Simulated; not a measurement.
# Germanene monolayer in a perpendicular field, part 3 of 3

Aim: how the germanene monolayer screens a field along its normal, and what the field does to its bands. A positive field points along +c.

Plane-wave DFT, RPBE-D3(BJ), built-in PAW.

So far, gap along the path (eV): step 6 (atoms held, field 0.5 V/Å) 0.0510; step 7 (field -0.3 V/Å) 0.0306.

### 8. Response, atoms held (continued)

Local field over the applied field, running mean. From the potentials at -0.1 and 0.1 V/Å; running mean over 2.5 Å. The local field over applied field by z:

```csv
z (Å),local field over applied field
4.09,0.999
4.38,0.998
4.68,0.996
4.97,0.993
5.26,0.987
5.55,0.977
5.85,0.960
6.14,0.932
6.43,0.887
6.72,0.820
6.87,0.777
7.16,0.677
7.45,0.565
7.74,0.456
8.04,0.355
8.33,0.263
8.62,0.177
8.91,0.105
9.21,0.0620
9.50,0.0620
9.79,0.105
10.08,0.177
10.38,0.263
10.67,0.355
10.96,0.456
11.25,0.565
11.54,0.677
11.84,0.777
11.98,0.820
12.27,0.887
12.57,0.932
12.86,0.960
13.15,0.977
13.44,0.987
13.74,0.993
14.03,0.996
14.32,0.998
14.61,0.999
```

Electrons, planar mean, per unit field. Table of induced electron density by z:

```csv
z (Å),induced electron density (e/Å³ per V/Å)
4.09,4.4e-6
4.38,8.6e-6
4.82,2.4e-5
5.11,4.5e-5
5.55,1.1e-4
5.85,2.0e-4
6.28,4.5e-4
6.58,7.4e-4
7.01,0.00156
7.31,0.00246
7.74,0.00388
8.04,0.00403
8.48,0.00152
8.77,-4.9e-4
9.21,-5.2e-4
9.50,5.2e-4
9.94,4.9e-4
10.23,-0.00152
10.67,-0.00403
10.96,-0.00388
11.40,-0.00246
11.69,-0.00156
12.13,-7.4e-4
12.42,-4.5e-4
12.86,-2.0e-4
13.15,-1.1e-4
13.59,-4.5e-5
13.88,-2.4e-5
14.32,-8.6e-6
14.61,-4.4e-6
```

The smaller of the gaps on the path and on the k-mesh, counted as 0 under 0.03 eV. The gap by applied field:

```csv
applied field (V/Å),gap (eV)
-0.300,0.0306
-0.100,0
0.000,0
0.100,0
0.500,0.051
```

By hand: between -0.1 and 0.1 V/Å the dipole changes by 0.05132 e·Å, a slope of 0.2566 e·Å²/V. A perfect conductor of thickness t has p = ε₀AEt, so t = 180.95 × 0.2566 / 13.424 = 3.46 Å (e/ε₀ = 180.95 V·Å, A in Å²).

The induced dipole is that of a conductor 3.46 Å thick.

### 9. The same run with other settings

This step: plane-wave DFT, RPBE-D3(BJ), built-in PAW.

A run with a changed input: it repeats the earlier run at 0.1 V/Å with efield.dipole_correction from true to false.

input.yaml

```yaml
crystal:
  lattice:
    - [3.9371622769, 0.0, 0.0]
    - [-1.9685811385, 3.4096825507, 0.0]
    - [0.0, 0.0, 18.7041945175]
  atoms:
    - { symbol: Ge, position: [0.6666666667, 0.3333333333, 0.481175492] }
    - { symbol: Ge, position: [0.3333333333, 0.6666666667, 0.518824508] }
kpoints:
  mp_grid: { grid: [12, 12, 1] }
  band_path:
    path: [[0, 0, 0], [0.5, 0, 0], [0.33333333, 0.33333333, 0], [0, 0, 0]]
    npoints: 16
hamiltonian:
  xc: rpbe
  dispersion: d3bj
scf:
  occupations: { method: fermi_dirac, width: 0.05 }
  convergence: { dr2_threshold: 1.0e-10 }
efield:
  axis: 3
  dipole_correction: false
  ramp_position: 0.97
  ramp_width: 0.06
  amplitude: 0.1
output:
  write_potential: true
  write_density: true
  volumetric_format: npy
```

Run with:

```console
$ dft run input.yaml --threads 2 --pin off --max-ram 3072MiB --backend cpu --events-out ev --progress --plain --runs-dir out
```

Numbers of over 12 decimals in the logs are rounded to 6 here.

Log:

```text
[...]
Crystal: 2 atoms, lattice volume = 251.094 Å³
Basis set: ecut = 420 eV, 4959 PW (Γ)
Bands: 18, of which v1, the nominal top of the filled ones, is band 14 counted from 1 (13 counted from 0)
Symmetry: 6 space group operations
k-points: 19 of 144 (time reversal used)
[...]
SCF iter   1: F=—  HF=-8602.591216 eV  |F-HF|=—  |Δ(HF+E_count)|=         —  Δρ=1.66e-3  dr2=3.16e-2  ethr=1.77e-3  p=-0.000 e·Å  V_vac-E_F(+/−)=5.18/3.50 eV  ⟨swp⟩=6.4  Hψ=1771  notcnv=0
[...]
SCF iter   9: F=-8602.583653 eV  HF=-8602.583653 eV  |F-HF|=8.37e-11  |Δ(HF+E_count)|=  3.20e-10  Δρ=1.39e-7  dr2=4.24e-11  ethr=1.00e-12  p=0.031 e·Å  V_vac-E_F(+/−)=5.14/3.51 eV  ⟨swp⟩=4.1  Hψ=1022  notcnv=0
SCF 1 converged in 9 iterations: F = -8602.583653 eV  dr2 = 4.24e-11
[...]
SCF converged after 9 iterations
Free energy (F): -8602.583653 eV
[...]
Internal energy: -8602.581689 eV  (E = F + TS)
E sigma→0 (E₀):  -8602.582671 eV
Entropy (-TS):   -0.001964 eV (-0.982 meV/atom)
Fermi energy:    -2.068645 eV
Dipole field:    D = 0.022686 V/Å  (p = 0.031480 e·Å, saw-weighted)
Work function:   not extracted (applied field tilts the vacuum); planar V_es + V_field profile in the machine report
[...]
--- Band table (eV; the first three rows and the last of 19) ---
  k-point 0: bands = [... 10 lower, -13.5694, -5.6436, -2.3477, -2.3477, -0.8760, 0.1254, 1.7833, 2.0618]
  k-point 1: bands = [... 10 lower, -13.4884, -5.6560, -3.2218, -2.5234, -0.0711, 0.1732, 1.8482, 1.9999]
  k-point 2: bands = [... 10 lower, -13.2469, -5.9150, -4.1771, -2.9234, 0.2406, 0.4187, 2.0544, 2.4324]
  k-point 18: bands = [... 10 lower, -10.3108, -10.3086, -5.9166, -2.0753, -2.0628, 2.3857, 4.6535, 4.6755]
```

It took 15 s on 2 threads of Arm Neoverse N1, shared host; peak memory 0.41 GiB; 28 s of CPU time.

```csv
quantity,this run,earlier run,difference
dipole along the normal (e·Å),0.03148,0.02566,0.0058
```

With the dipole correction off, the periodic images add a field of their own to the typed one.

It moves by +0.00582 e·Å.

These numbers are not those of the isolated slab.

### 10. Varying the input

An input spoilt on purpose, to show how the run answers: it repeats the earlier run at 0.1 V/Å with efield.amplitude from 0.1 to 0 and efield.dipole_correction from true to false, and scf.max_iter set to 80.

Changes to input.yaml since step 9:

```diff
@@ -19,2 +19,3 @@
   convergence: { dr2_threshold: 1.0e-10 }
+  max_iter: 80
 efield:
@@ -24,3 +25,3 @@
   ramp_width: 0.06
-  amplitude: 0.1
+  amplitude: 0
 output:
```

Log:

```text
Error: invalid value for `efield.amplitude`: is zero with dipole_correction: false — the section would apply nothing; set a non-zero amplitude, enable dipole_correction, or remove the block
```

Wall time 0.02 s (2 threads); peak memory 0.06 GiB.

The program refused the input before any cycle.

The program's message: “Error: invalid value for `efield.amplitude`: is zero with dipole_correction: false — the section would apply nothing; set a non-zero amplitude, enable dipole_correction, or remove the block”

The fault put into the input: a field block that applies nothing.

### 11. Summary of results

```yaml
gap_without_field: none
work_function_upper_face: 4.35 eV
equivalent_conductor_thickness_atoms_held: 3.46 Å
```

The induced dipole equals that of a perfect conductor 3.46 Å thick, while the outer atoms lie 0.70 Å apart. A gap of 0.05 eV has opened at 0.5 V/Å. Spin-orbit coupling is left out. RPBE with D3(BJ) overbinds, and the relaxed cell is some per cent too small. With this functional, D3(BJ) tends to leave the relaxed cell short of measured lattice constants, by some per cent.

[Logs are printed without paths, hosts, clocks, repeated set-up lines and the standing remarks that a program may print on its own settings, such as how far it seeks lower states.]

[Hosts, paths, dates, database ids (printed as entryN), source tags and the programs' standing remarks are cut or masked in the printed files.]

[Maps of the electrostatic potential energy from the program leave out the sawtooth potential of an applied field or a dipole correction, so their vacuum need not be flat; planar profiles and work functions include it.]
